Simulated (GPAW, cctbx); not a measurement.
# MgSe under hydrostatic strain (PBE): the 111 structure factor

Question: how do the X-ray and electron structure factors of 111 follow the lattice constant, and does the bonding part keep its size?

MgSe (F-43m, 8 atoms in the cube) is run at 7 fixed lattice constants; settings at the smallest: PBE, 600 eV, 7×7×7 k-points, Fermi–Dirac width 0.02 eV. All densities: GPAW, PBE, all-electron density rebuilt from PAW, static atoms, no spin–orbit coupling; “free” means superposed spherical PBE atoms. F and V are absolute values.

```csv
a (Å),d (Å),F free (e),F crystal (e),ΔF (e),V free (V),V crystal (V),Δρ at the bond midpoint (e/Å³)
5.7600,3.3255,122.73,123.68,+0.96,5.764,5.535,+0.09
5.8500,3.3775,123.18,124.12,+0.94,5.557,5.337,+0.09
5.9280,3.4225,123.56,124.49,+0.93,5.386,5.174,+0.08
6.0000,3.4641,123.91,124.83,+0.92,5.233,5.028,+0.08
6.0780,3.5091,124.28,125.18,+0.91,5.075,4.877,+0.08
6.2400,3.6027,125.01,125.89,+0.88,4.764,4.582,+0.07
```

**Problem.** Fit |V(111)| of the crystal against a and predict it at a = 6.1560 Å.

Take x = a − 6. Least squares by hand for |V| = A + B·x, n = 6: Σx = -0.14400, Σy = 30.5330, Σx² = 0.148968, Σxy = -1.0214. B = (nΣxy − ΣxΣy)/(nΣx² − (Σx)²) = -1.9833, A = (Σy − BΣx)/n = 5.0412. Residuals: +0.018, -0.002, -0.010, -0.013, -0.010, +0.017 V.

At x = 0.1560 the line gives 4.732 V.

A parabola through the same points has an x² coefficient of +0.5248 (r.m.s. residual 0.000, against 0.013 for the line) and gives 4.731 V.

The withheld run gives 4.732 V: the line misses by 0.000 and the parabola by -0.001 V, on a range of 0.953 V across the series. The line's close hit is chance: its residuals are curved and cross zero near this point. Its full row: a (Å) 6.1560, d (Å) 3.5542, F free (e) 124.63, F crystal (e) 125.53, ΔF (e) +0.90, V free (V) 4.922, V crystal (V) 4.732, Δρ at the bond midpoint (e/Å³) +0.07.

|V| falls by 0.119 V, or 2.4 %, for each per cent of expansion. The bonding part ΔF goes from +0.96 e at the smallest cell to +0.88 e at the largest, so it shrinks as the cell expands. In V it is worth -4.0 to -3.8 %.

Measured cost of this study's runs, whether or not they are used above (MgSe), on shared hosts:

| program | run | level | atoms | k-mesh | cutoff | hardware | runs | wall time |
| --- | --- | --- | --- | --- | --- | --- | --- | --- |
| GPAW | SCF and density | PBE | 2 | 7×7×7 | 600 eV | 4 MPI ranks of Intel Xeon at 2.50GHz (Skylake/Cascade Lake) | 2 | 20 to 21 s each |
| cctbx | structure factors | – | – | – | – | 1 thread of Intel Xeon at 2.50GHz (Skylake/Cascade Lake) | 2 | 0.71 to 1.1 s each |
| GPAW | SCF and density | PBE | 2 | 7×7×7 | 600 eV | 4 MPI ranks of Arm Neoverse N1 | 2 | 8.2 s each |
| cctbx | structure factors | – | – | – | – | 1 thread of Arm Neoverse N1 | 2 | 0.39 to 0.49 s each |
| GPAW | SCF and density | PBE | 2 | 7×7×7 | 600 eV | 4 MPI ranks of AMD EPYC 7B13 (Zen 3) | 1 | 6.7 s |
| cctbx | structure factors | – | – | – | – | 1 thread of AMD EPYC 7B13 (Zen 3) | 1 | 0.29 s |
| GPAW | SCF and density | PBE | 2 | 6×6×6 | 600 eV | 4 MPI ranks of Intel Xeon at 2.70GHz | 2 | 6.3 to 6.5 s each |
| cctbx | structure factors | – | – | – | – | 1 thread of Intel Xeon at 2.70GHz | 2 | 0.32 to 0.33 s each |

Each time is that of one step. Some steps read the files of earlier runs, which need not all be listed here.

[Logs are printed without paths, hosts, clocks, repeated set-up lines and the standing remarks that a program may print on its own settings, such as how far it seeks lower states.]
